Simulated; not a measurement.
# Simulated STM of Cr(100)-p(2x2)-Bi surface alloy

Aim: Tersoff-Hamann images and vacuum spectra of Cr(100)-p(2x2)-Bi surface alloy.

Calculated with an electronic-structure code; plane-wave DFT, PBE, built-in PAW, in the first sound run; inputs show where later runs differ.

### Step 1. Set-up

The cell holds 20 atoms: 19 Cr and 1 Bi. Cell: a = 5.760 Å, b = 5.760 Å, c = 23.204 Å, α = 90.0°, β = 90.0°, γ = 90.0°. Vacuum lies along c.

### Step 2. Relaxation

The structure is relaxed first, because levels and dipoles at a surface follow the positions of the outer atoms.

input.yaml reads:

```yaml
crystal:
  lattice:
    - [5.76, 0.0, 0.0]
    - [0.0, 5.76, 0.0]
    - [0.0, 0.0, 23.204]
  atoms:
    - { symbol: Cr, position: [0.0, 0.0, 0.3663161524], spin: 2.0 }
    - { symbol: Cr, position: [0.0, 0.5, 0.3663161524], spin: 2.0 }
    - { symbol: Cr, position: [0.5, 0.0, 0.3663161524], spin: 2.0 }
    - { symbol: Cr, position: [0.5, 0.5, 0.3663161524], spin: 2.0 }
    - { symbol: Cr, position: [0.25, 0.25, 0.4283744182], spin: -2.0 }
    - { symbol: Cr, position: [0.25, 0.75, 0.4283744182], spin: -2.0 }
    - { symbol: Cr, position: [0.75, 0.25, 0.4283744182], spin: -2.0 }
    - { symbol: Cr, position: [0.75, 0.75, 0.4283744182], spin: -2.0 }
    - { symbol: Cr, position: [0.0, 0.0, 0.490432684], spin: 2.0 }
    - { symbol: Cr, position: [0.0, 0.5, 0.490432684], spin: 2.0 }
    - { symbol: Cr, position: [0.5, 0.0, 0.490432684], spin: 2.0 }
    - { symbol: Cr, position: [0.5, 0.5, 0.490432684], spin: 2.0 }
    - { symbol: Cr, position: [0.25, 0.25, 0.5524909498], spin: -2.0 }
    - { symbol: Cr, position: [0.25, 0.75, 0.5524909498], spin: -2.0 }
    - { symbol: Cr, position: [0.75, 0.25, 0.5524909498], spin: -2.0 }
    - { symbol: Cr, position: [0.75, 0.75, 0.5524909498], spin: -2.0 }
    - { symbol: Cr, position: [0.0, 0.0, 0.6145492157], spin: 2.0 }
    - { symbol: Cr, position: [0.0, 0.5, 0.6145492157], spin: 2.0 }
    - { symbol: Cr, position: [0.5, 0.0, 0.6145492157], spin: 2.0 }
    - { symbol: Bi, position: [0.5, 0.5, 0.6336838476] }
magnetization:
  spin_polarized: true
kpoints:
  mp_grid: { grid: [5, 5, 1] }
hamiltonian:
  xc: pbe
scf:
  occupations: { method: fermi_dirac, width: 0.1 }
  convergence: { dr2_threshold: 1.0e-08 }
efield:
  axis: 3
  dipole_correction: true
  ramp_position: 0.97
  ramp_width: 0.06
relax:
  f_tol: 0.015
  max_steps: 90
  constraints: [{ sites: [0, 1, 2, 3, 4, 5, 6, 7] }]
output:
  write_potential: true
  write_density: true
  volumetric_format: npy
```

Command:

```bash
$ dft run input.yaml --threads 4 --pin off --max-ram 12288MiB --backend cpu --events-out ev --progress --plain --runs-dir out
```

Numbers of over 12 decimals in the logs are rounded to 6 here.

The log of the run:

```text
Engine: dft, x86_64-unknown-linux-gnu
Pseudopotentials: kind: paw
Pseudopotential: Cr, paw, valence charge 14, recommended cutoff 420 eV (normal), Cr.paw
Pseudopotential: Bi, paw, valence charge 15, recommended cutoff 420 eV (normal), Bi.paw
Functional definition: PBE
  parameter kappa = 0.804
  parameter beta = 0.066725
  exchange = pbe_x(kappa = kappa, mu = beta*pi^2/3)
  correlation = pbe_c(beta = beta)
Crystal: 20 atoms, lattice volume = 769.853 Å³
Basis set: ecut = 420 eV, 15129 PW (Γ), exchange–correlation on 80×80×320 points (8 copies of the dense FFT grid, shifted against one another)
Bands: 192, of which v1, the nominal top of the filled ones, is band 141 counted from 1 (140 counted from 0)
Symmetry: 8 space group operations
k-points: 6 of 25
Non-local potential: Cr, projectors of the file, l = 0: 3, l = 1: 2, l = 2: 3, l = 3: 1
Non-local potential: Bi, projectors of the file, l = 0: 2, l = 1: 2, l = 2: 2, l = 3: 2
PAW form: soft (Blöchl's): semilocal exchange-correlation on the pseudo side does not see the compensation charge
PAW one-centre angular grid: Cr, 590 points (default); XC on 64 Gauss nodes
PAW one-centre angular grid: Bi, 590 points (default); XC on 64 Gauss nodes
Initial density: superposition of atomic densities (neutral atoms: chi_scale 0, normalization atom)
Starting moments: Σ|m| = 38 μB on 19 of 20 sites
Initial wavefunctions: pseudopotential atomic-orbital guess
Functional: x = pbe(κ = 0.804, μ = 0.219515), c = pbe(β = 0.066725)
SCF iter   1: F=—  HF=-76598.106529 eV  |F-HF|=—  |Δ(HF+E_count)|=         —  Δρ=5.97e-2 (↑5.41e-2 ↓5.97e-2)  dr2=1.25e2  dr2_m=1.82e0  M=7.942 μB ∫|m|=29.845 μB  β_m=0.93  ethr=3.10e-3  p=-0.000 e·Å  D=-1.03e-6 V/Å  ΔV_dip=0.00 eV  dr2_dipole=1.67e-1  V_vac-E_F(+/−)=6.07/6.07 eV  ⟨swp⟩=9.7  Hψ=11361  notcnv=0  defer=1
Mixer restart at iter 1: flushing history
efield: sawtooth ramp at fractional position 0.9700 (set: `efield.ramp_position`, or a place that a band, a saddle search or an elastic batch's reference lends), width 0.0600; the density the first Hamiltonian is built on has a dipole p = -0.000 e·Å; the dipole correction subtracts the counter field D = -1.03e-6 V/Å, which shifts the + side's vacuum level by +0.00 eV against the − side's; the planar-averaged density in the ramp window peaks in size at 2.7e-6 e/Å³
preconditioner: auto → LDOS  [metal: Δε(μ)=0.001 eV  Ē_g=6.396 eV  σ=0.100 eV  W_gap=0.00  n_scr=148 (ndim 8)  ℏωp=15.2 eV  f_vac=0.586  D(μ)=13.33/eV (n_scr^D=84)]
spin=Collinear: LDOS preconditioning applied to the charge; magnetization (m = ρ↑ − ρ↓) channel mixes plain (no charge-response kernel on spin).
SCF iter   2: F=—  HF=-76564.142662 eV  |F-HF|=—  |Δ(HF+E_count)|=    3.40e1  Δρ=2.25e-2 (↑1.62e-2 ↓2.25e-2)  dr2=1.73e1  dr2_m=5.56e-1  M=8.640 μB ∫|m|=32.482 μB  β_m=0.35  ethr=3.10e-3  p=0.013 e·Å  D=3.16e-3 V/Å  ΔV_dip=-0.07 eV  dr2_dipole=3.61e-2  V_vac-E_F(+/−)=5.01/5.08 eV  ⟨swp⟩=3.0  Hψ=6040  notcnv=0  defer=28
density mixer auto → msr1: a metal under ldos (density of states about μ 2.29 of a free-electron gas's, 148 screened modes)
SCF iter   3: F=—  HF=-76561.166691 eV  |F-HF|=—  |Δ(HF+E_count)|=    2.98e0  Δρ=1.43e-2 (↑1.18e-2 ↓1.43e-2)  dr2=1.53e0  dr2_m=8.11e-1  M=9.348 μB ∫|m|=33.518 μB  β_m=0.59  ethr=3.10e-3  p=0.025 e·Å  D=5.83e-3 V/Å  ΔV_dip=-0.14 eV  dr2_dipole=1.16e-2  V_vac-E_F(+/−)=4.30/4.43 eV  ⟨swp⟩=2.9  Hψ=3929  notcnv=0  defer=8
SCF iter   4: F=—  HF=-76561.678500 eV  |F-HF|=—  |Δ(HF+E_count)|=   5.12e-1  Δρ=6.37e-3 (↑6.37e-3 ↓6.32e-3)  dr2=6.82e-2  dr2_m=2.68e-1  M=10.570 μB ∫|m|=34.598 μB  β_m=0.80  ethr=5.46e-4  p=0.037 e·Å  D=8.77e-3 V/Å  ΔV_dip=-0.20 eV  dr2_dipole=6.06e-3  V_vac-E_F(+/−)=3.80/4.00 eV  ⟨swp⟩=3.7  Hψ=4036  notcnv=0  defer=8
SCF iter   5: F=—  HF=-76562.949743 eV  |F-HF|=—  |Δ(HF+E_count)|=         —  Δρ=1.91e-2 (↑1.91e-2 ↓1.52e-2)  dr2=2.61e-1  dr2_m=2.03e0  M=12.705 μB ∫|m|=39.829 μB  β_m=1.00  ethr=2.43e-5  p=0.024 e·Å  D=5.65e-3 V/Å  ΔV_dip=-0.13 eV  dr2_dipole=5.91e-4  V_vac-E_F(+/−)=3.73/3.86 eV  ⟨swp⟩=3.1  Hψ=5437  notcnv=0  defer=7  κ⁻¹=6.1e-4(r=3)
SCF iter   6: F=—  HF=-76562.541891 eV  |F-HF|=—  |Δ(HF+E_count)|=   4.08e-1  Δρ=5.94e-3 (↑5.94e-3 ↓5.36e-3)  dr2=3.89e-1  dr2_m=1.19e-1  M=12.793 μB ∫|m|=40.736 μB  β_m=0.80  ethr=1.78e-5  p=-0.004 e·Å  D=-1.00e-3 V/Å  ΔV_dip=0.02 eV  dr2_dipole=4.35e-3  V_vac-E_F(+/−)=3.83/3.81 eV  ⟨swp⟩=3.0  Hψ=5834  notcnv=0  defer=15
SCF iter   7: F=—  HF=-76562.435931 eV  |F-HF|=—  |Δ(HF+E_count)|=   1.06e-1  Δρ=2.18e-3 (↑2.18e-3 ↓1.55e-3)  dr2=6.47e-2  dr2_m=1.69e-2  M=12.654 μB ∫|m|=39.912 μB  β_m=0.68  ethr=1.78e-5  p=0.013 e·Å  D=3.14e-3 V/Å  ΔV_dip=-0.07 eV  dr2_dipole=4.19e-3  V_vac-E_F(+/−)=3.79/3.86 eV  ⟨swp⟩=3.1  Hψ=5061  notcnv=0  defer=18
SCF iter   8: F=—  HF=-76562.424812 eV  |F-HF|=—  |Δ(HF+E_count)|=   1.11e-2  Δρ=7.92e-4 (↑4.80e-4 ↓7.92e-4)  dr2=5.86e-3  dr2_m=2.23e-3  M=12.710 μB ∫|m|=39.999 μB  β_m=0.63  ethr=1.78e-5  p=0.007 e·Å  D=1.67e-3 V/Å  ΔV_dip=-0.04 eV  dr2_dipole=3.63e-4  V_vac-E_F(+/−)=3.77/3.81 eV  ⟨swp⟩=2.0  Hψ=4407  notcnv=0  defer=19
SCF iter   9: F=—  HF=-76562.423943 eV  |F-HF|=—  |Δ(HF+E_count)|=   8.69e-4  Δρ=4.04e-4 (↑4.04e-4 ↓3.29e-4)  dr2=1.51e-3  dr2_m=8.03e-4  M=12.735 μB ∫|m|=40.074 μB  β_m=0.74  ethr=2.08e-6  p=0.005 e·Å  D=1.16e-3 V/Å  ΔV_dip=-0.03 eV  dr2_dipole=1.43e-4  V_vac-E_F(+/−)=3.76/3.78 eV  ⟨swp⟩=3.4  Hψ=4184  notcnv=0  defer=19
SCF iter  10: F=—  HF=-76562.424047 eV  |F-HF|=—  |Δ(HF+E_count)|=   1.04e-4  Δρ=1.37e-4 (↑9.43e-5 ↓1.37e-4)  dr2=2.91e-4  dr2_m=5.01e-5  M=12.757 μB ∫|m|=40.144 μB  β_m=0.68  ethr=5.37e-7  p=0.002 e·Å  D=4.07e-4 V/Å  ΔV_dip=-0.01 eV  dr2_dipole=1.08e-7  V_vac-E_F(+/−)=3.74/3.75 eV  ⟨swp⟩=2.7  Hψ=3897  notcnv=0  defer=19
SCF iter  11: F=—  HF=-76562.424074 eV  |F-HF|=—  |Δ(HF+E_count)|=   2.70e-5  Δρ=7.87e-5 (↑7.87e-5 ↓6.99e-5)  dr2=6.49e-5  dr2_m=2.48e-5  M=12.761 μB ∫|m|=40.148 μB  β_m=0.66  ethr=1.04e-7  p=0.001 e·Å  D=2.30e-4 V/Å  ΔV_dip=-0.01 eV  dr2_dipole=1.13e-6  V_vac-E_F(+/−)=3.74/3.75 eV  ⟨swp⟩=2.2  Hψ=3794  notcnv=0  defer=19
SCF iter  12: F=—  HF=-76562.424090 eV  |F-HF|=—  |Δ(HF+E_count)|=   1.64e-5  Δρ=4.77e-5 (↑4.77e-5 ↓3.67e-5)  dr2=7.95e-6  dr2_m=1.15e-5  M=12.764 μB ∫|m|=40.155 μB  β_m=0.65  ethr=2.31e-8  p=0.000 e·Å  D=1.02e-4 V/Å  ΔV_dip=-0.00 eV  dr2_dipole=6.86e-7  V_vac-E_F(+/−)=3.74/3.74 eV  ⟨swp⟩=2.8  Hψ=4026  notcnv=0  defer=19
[...]
SCF iter   5: F=—  HF=-76562.745328 eV  |F-HF|=—  |Δ(HF+E_count)|=   4.02e-7  Δρ=7.11e-6 (↑7.09e-6 ↓7.11e-6)  dr2=2.68e-7  dr2_m=2.99e-7  M=12.526 μB ∫|m|=39.477 μB  β_m=0.65  ethr=2.88e-10  p=-0.008 e·Å  D=-1.79e-3 V/Å  ΔV_dip=0.04 eV  dr2_dipole=1.78e-8  V_vac-E_F(+/−)=3.77/3.73 eV  ⟨swp⟩=3.0  Hψ=4401  notcnv=0  defer=15
SCF iter   6: F=—  HF=-76562.745328 eV  |F-HF|=—  |Δ(HF+E_count)|=   2.63e-7  Δρ=4.71e-6 (↑4.71e-6 ↓4.05e-6)  dr2=8.88e-8  dr2_m=1.14e-7  M=12.526 μB ∫|m|=39.477 μB  β_m=0.79  ethr=9.55e-11  p=-0.008 e·Å  D=-1.80e-3 V/Å  ΔV_dip=0.04 eV  dr2_dipole=1.73e-10  V_vac-E_F(+/−)=3.77/3.73 eV  ⟨swp⟩=2.2  Hψ=3120  notcnv=0  defer=15
SCF iter   7: F=—  HF=-76562.745328 eV  |F-HF|=—  |Δ(HF+E_count)|=   5.61e-8  Δρ=1.41e-6 (↑1.41e-6 ↓1.20e-6)  dr2=2.43e-8  dr2_m=8.40e-9  M=12.526 μB ∫|m|=39.478 μB  β_m=0.75  ethr=3.16e-11  p=-0.008 e·Å  D=-1.80e-3 V/Å  ΔV_dip=0.04 eV  dr2_dipole=1.47e-9  V_vac-E_F(+/−)=3.77/3.73 eV  ⟨swp⟩=2.7  Hψ=4343  notcnv=0  defer=15
SCF iter   8: F=—  HF=-76562.745328 eV  |F-HF|=—  |Δ(HF+E_count)|=   4.48e-9  Δρ=3.90e-7 (↑3.90e-7 ↓3.07e-7)  dr2=1.84e-9  dr2_m=5.09e-10  M=12.526 μB ∫|m|=39.478 μB  β_m=0.72  ethr=8.65e-12  p=-0.008 e·Å  D=-1.80e-3 V/Å  ΔV_dip=0.04 eV  dr2_dipole=9.52e-11  V_vac-E_F(+/−)=3.77/3.73 eV  ⟨swp⟩=3.1  Hψ=4754  notcnv=0  defer=15
SCF iter   9: F=-76562.745328 eV  HF=-76562.745328 eV  |F-HF|=0.00e0  |Δ(HF+E_count)|=  8.73e-11  Δρ=1.39e-7 (↑1.39e-7 ↓1.23e-7)  dr2=3.53e-10  dr2_m=4.05e-11  M=12.526 μB ∫|m|=39.478 μB  ethr=1.00e-12  p=-0.008 e·Å  D=-1.80e-3 V/Å  ΔV_dip=0.04 eV  dr2_dipole=3.94e-13  V_vac-E_F(+/−)=3.77/3.73 eV  ⟨swp⟩=5.3  Hψ=12595  notcnv=0
SCF 6 converged in 9 iterations: F = -76562.745328 eV  dr2 = 3.53e-10
relax step   6: F+E_penalty+E_count = -76562.74532843 eV  Δ(F+E_penalty+E_count) = -5.776e-5 eV  max|allowed force component| = 3.232e-3 eV/Å  Δτ_max = 0.0021 Å  (9 SCF iters, accepted)
NSCF: frozen V_eff on 6 k-points
the band table was solved once a step of the walk had ended and its energy, with any forces and stress, was formed, with the checks that follow a solve (8585 applications of the Hamiltonian). They found nothing against the state; the energy, forces and stress were not computed again (output.eigenvalues in the input reference)
WARN: The output density's exchange-correlation potential varies sharply where the density is thin. Do not read a vacuum level from v_tot or v_xc, or from such a field of the output density. On a cell that repeats whose density bears no net charge and no dipole along the vacuum's axis use v_es (v_loc + v_h of the components); under efield.dipole_correction with no amplitude use v_es + v_field, which holds any externa [...]
SCF converged after 9 iterations
Magnetization: 12.5263 μB (146.7631 up, 134.2369 down)
Absolute magnetization: 39.4783 μB (∫|ρ↑−ρ↓|, with the PAW one-centre terms)
Spin contamination: 7.7352 ħ² per cell (⟨S²⟩ above its minimum at these occupations)
Per-site moments (μB) at R_I (Å): [(2.596348, 1.028838), (2.608100, 1.028838), (2.608100, 1.028838), (2.620891, 1.028838), (-1.568057, 1.027293), (-1.568057, 1.027293), (-1.568057, 1.027293), (-1.568057, 1.027293), (1.238262, 1.030003), (1.337529, 1.027293), (1.337529, 1.027293), (1.320726, 1.027238), (-1.491379, 1.005782), (-1.491379, 1.005782), (-1.491379, 1.005782), (-1.491379, 1.005782), (2.484365, 1.008981), (2.254324, 1.005782), (2.254324, 1.005782), (-0.00609928, 1.226682)]
Free energy (F): -76562.745328 eV
Harris-Foulkes:  -76562.745328 eV  (|F-HF|=0.00e0)
Internal energy: -76562.299301 eV  (E = F + TS)
E sigma→0 (E₀):  -76562.522315 eV
Entropy (-TS):   -0.446027 eV (-22.301 meV/atom)
Fermi energy:    3.626543 eV
Dipole field:    D = -0.001800 V/Å  (p = -0.007658 e·Å, saw-weighted, corrected)
Work function:   Φ+ = 3.7686 eV   Φ− = 3.7268 eV
Levels:          The Fermi level and band energies are counted from a zero that moves with the ramp; work functions are not
--- Per-component energies (eV) ---
  E_band       = -7069.512056
  E_kinetic    = 6807.987424
  E_local      = -415082.734426  (includes V_loc(G=0)·N_el)
  E_nonlocal   = 2096.025598
  E_hartree    = 203751.766122
  E_xc         = -2792.055449
  E_vxc        = -3511.416761  (∫ρ·V_xc dr)
  E_paw        = -33399.927152  (= ΣΔE_a)
  E_vpaw       = -4882.823886  (= ΣTr[D̂ρ^β])
  E_aug_tail   = 0.006625  (compensation charges beyond the density's cutoff)
  E_efield     = 0.000007  (sawtooth field / dipole correction)
  E_vefield    = -0.088814  (∫n·V_field dr)
  E_ewald      = 162056.631949
  E_smearing   = -0.446027  (= −TS)
  E_closure    = 0.000000  (closes the sum)
  Σ components = -76562.745328   (vs F -76562.745328, Δ=0.00e0)
--- Forces (eV/Å), atoms counted from 1 ---
  atom   1  Cr     0.00000000     0.00000000     0.50515596
  atom   2  Cr     0.00000000     0.00000000     0.38896861
  atom   3  Cr     0.00000000     0.00000000     0.38896861
  atom   4  Cr     0.00000000    -0.00000000     0.40777621
  atom   5  Cr    -0.00677030    -0.00677030    -0.42269531
  atom   6  Cr    -0.00677030     0.00677030    -0.42269531
  atom   7  Cr     0.00677030    -0.00677030    -0.42269531
  atom   8  Cr     0.00677030     0.00677030    -0.42269531
  atom   9  Cr     0.00000000     0.00000000     0.00053292
  atom  10  Cr    -0.00000000     0.00000000     0.00017324
  atom  11  Cr     0.00000000     0.00000000     0.00017324
  atom  12  Cr     0.00000000     0.00000000     0.00323171
  atom  13  Cr    -0.00084323    -0.00084323    -0.00058286
  atom  14  Cr    -0.00084323     0.00084323    -0.00058286
  atom  15  Cr     0.00084323    -0.00084323    -0.00058286
  atom  16  Cr     0.00084323     0.00084323    -0.00058286
  atom  17  Cr    -0.00000000     0.00000000    -0.00226225
  atom  18  Cr    -0.00000000     0.00000000    -0.00017317
  atom  19  Cr     0.00000000    -0.00000000    -0.00017317
  atom  20  Bi     0.00000000    -0.00000000     0.00074405
  max |Σ_I F_I| component: 3.27e-6 eV/Å
--- Band table (eV; the first three rows and the last of 12) ---
  k-point 0 ↑: bands = [... 137 lower, 2.8819, 3.1549, 3.3183, 3.3183, 3.5216, 3.5755, 3.5755, 3.6216, ... 47 higher]
  k-point 1 ↑: bands = [... 137 lower, 3.0332, 3.0440, 3.1777, 3.2697, 3.3162, 3.4110, 3.4791, 3.5982, ... 47 higher]
  k-point 2 ↑: bands = [... 137 lower, 2.8102, 2.9293, 2.9564, 3.0959, 3.2358, 3.2611, 3.3058, 3.4856, ... 47 higher]
  k-point 5 ↓: bands = [... 137 lower, 4.4235, 4.5280, 4.5819, 4.6256, 4.6348, 4.6355, 4.6356, 4.6655, ... 47 higher]
--- Relaxed structure (6 steps of the walk, 5 accepted, 0 SCFs on fresh bases) ---
  F+E_penalty+E_count = -76562.74532843 eV   max|allowed force component| = 3.232e-3 eV/Å
  atoms:
    - { symbol: Cr, position: [0.0, 0.0, 0.366316] }
    - { symbol: Cr, position: [0.0, 0.5, 0.366316] }
    - { symbol: Cr, position: [0.5, 0.0, 0.366316] }
    - { symbol: Cr, position: [0.5, 0.5, 0.366316] }
    - { symbol: Cr, position: [0.25, 0.25, 0.428374] }
    - { symbol: Cr, position: [0.25, 0.750000, 0.428374] }
    - { symbol: Cr, position: [0.750000, 0.25, 0.428374] }
    - { symbol: Cr, position: [0.750000, 0.750000, 0.428374] }
    - { symbol: Cr, position: [1.6481854209061155e-19, 0, 0.490643] }
    - { symbol: Cr, position: [-2.1921731058041593e-19, 0.5, 0.490153] }
    - { symbol: Cr, position: [0.5, 0, 0.490153] }
    - { symbol: Cr, position: [0.5, 0.5, 0.491683] }
    - { symbol: Cr, position: [0.250323, 0.250323, 0.553612] }
    - { symbol: Cr, position: [0.250323, 0.749677, 0.553612] }
    - { symbol: Cr, position: [0.749677, 0.250323, 0.553612] }
    - { symbol: Cr, position: [0.749677, 0.749677, 0.553612] }
    - { symbol: Cr, position: [-2.1263050988651307e-18, 0, 0.611833] }
    - { symbol: Cr, position: [-2.4665700539208566e-18, 0.5, 0.611398] }
    - { symbol: Cr, position: [0.5, 0.0, 0.611398] }
    - { symbol: Bi, position: [0.5, 0.5, 0.647110] }
```

It took 5.7 min on 4 threads of Intel Xeon Platinum 8375C at 2.90GHz (Ice Lake), shared host; peak memory 3.5 GiB; 21 min of CPU time.

Relaxation path:

| step | energy less that of the first step (eV) | largest force component (eV/Å) |
| --- | --- | --- |
| 1 | 0.0000 | 1.7949 |
| 2 | -0.2547 | 0.3749 |
| 3 | -0.1883 | 0.9844 |
| 4 | -0.3177 | 0.0859 |
| 5 | -0.3212 | 0.0203 |
| 6 | -0.3212 | 0.0032 |

Relaxation step 3 was tried and not accepted.

Forces are held to the 8 operations that the run works with; a distortion that breaks them can't arise in this run.

The atoms that moved most (Å):

| atom | dx | dy | dz | length |
| --- | --- | --- | --- | --- |
| Bi20 | 0.000 | 0.000 | 0.312 | 0.312 |
| Cr18 | 0.000 | 0.000 | -0.073 | 0.073 |
| Cr19 | 0.000 | 0.000 | -0.073 | 0.073 |
| Cr17 | 0.000 | 0.000 | -0.063 | 0.063 |
| Cr12 | 0.000 | 0.000 | 0.029 | 0.029 |
| Cr16 | -0.002 | -0.002 | 0.026 | 0.026 |
| Cr15 | -0.002 | 0.002 | 0.026 | 0.026 |
| Cr14 | 0.002 | -0.002 | 0.026 | 0.026 |

Final coordinates:

```cif
data_structure
_symmetry_space_group_name_H-M 'P 1'
_symmetry_Int_Tables_number 1
_cell_length_a 5.7600
_cell_length_b 5.7600
_cell_length_c 23.2040
_cell_angle_alpha 90.000
_cell_angle_beta 90.000
_cell_angle_gamma 90.000
_cell_volume 769.85
loop_
_atom_site_label
_atom_site_type_symbol
_atom_site_fract_x
_atom_site_fract_y
_atom_site_fract_z
_atom_site_occupancy
Cr1 Cr 0.00000 0.00000 0.36632 1
Cr2 Cr 0.00000 0.50000 0.36632 1
Cr3 Cr 0.50000 0.00000 0.36632 1
Cr4 Cr 0.50000 0.50000 0.36632 1
Cr5 Cr 0.25000 0.25000 0.42837 1
Cr6 Cr 0.25000 0.75000 0.42837 1
Cr7 Cr 0.75000 0.25000 0.42837 1
Cr8 Cr 0.75000 0.75000 0.42837 1
Cr9 Cr 0.00000 0.00000 0.49064 1
Cr10 Cr 0.00000 0.50000 0.49015 1
Cr11 Cr 0.50000 0.00000 0.49015 1
Cr12 Cr 0.50000 0.50000 0.49168 1
Cr13 Cr 0.25032 0.25032 0.55361 1
Cr14 Cr 0.25032 0.74968 0.55361 1
Cr15 Cr 0.74968 0.25032 0.55361 1
Cr16 Cr 0.74968 0.74968 0.55361 1
Cr17 Cr 0.00000 0.00000 0.61183 1
Cr18 Cr 0.00000 0.50000 0.61140 1
Cr19 Cr 0.50000 0.00000 0.61140 1
Bi20 Bi 0.50000 0.50000 0.64711 1
```

This step gave:

```yaml
energy_at_zero_smearing: -76562.5223 eV
total_moment: 12.53 μB
work_function_upper_face: 3.769 eV
work_function_lower_face: 3.727 eV
dipole_along_the_normal: -0.007658 e·Å
step_between_the_vacuum_levels: 0.04177 eV
```

Site moment by atom:

| atom | site moment (μB) |
| --- | --- |
| Cr1 | 2.60 |
| Cr2 | 2.61 |
| Cr3 | 2.61 |
| Cr4 | 2.62 |
| Cr5 | -1.57 |
| Cr6 | -1.57 |
| Cr7 | -1.57 |
| Cr8 | -1.57 |
| Cr9 | 1.24 |
| Cr10 | 1.34 |
| Cr11 | 1.34 |
| Cr12 | 1.32 |
| Cr13 | -1.49 |
| Cr14 | -1.49 |
| Cr15 | -1.49 |
| Cr16 | -1.49 |
| Cr17 | 2.48 |
| Cr18 | 2.25 |
| Cr19 | 2.25 |
| Bi20 | -0.01 |

The relaxation took 6 steps and lowered the energy by 0.32 eV; the largest force on the free atoms ends at 0.0032 eV/Å.

The work function of the upper face is 3.77 eV.

(Continued in part 2 of 4.)

[Logs are printed without paths, hosts, clocks, repeated set-up lines and the standing remarks that a program may print on its own settings, such as how far it seeks lower states.]

[Hosts, paths, dates, database ids (printed as entryN), source tags and the programs' standing remarks are cut or masked in the printed files.]
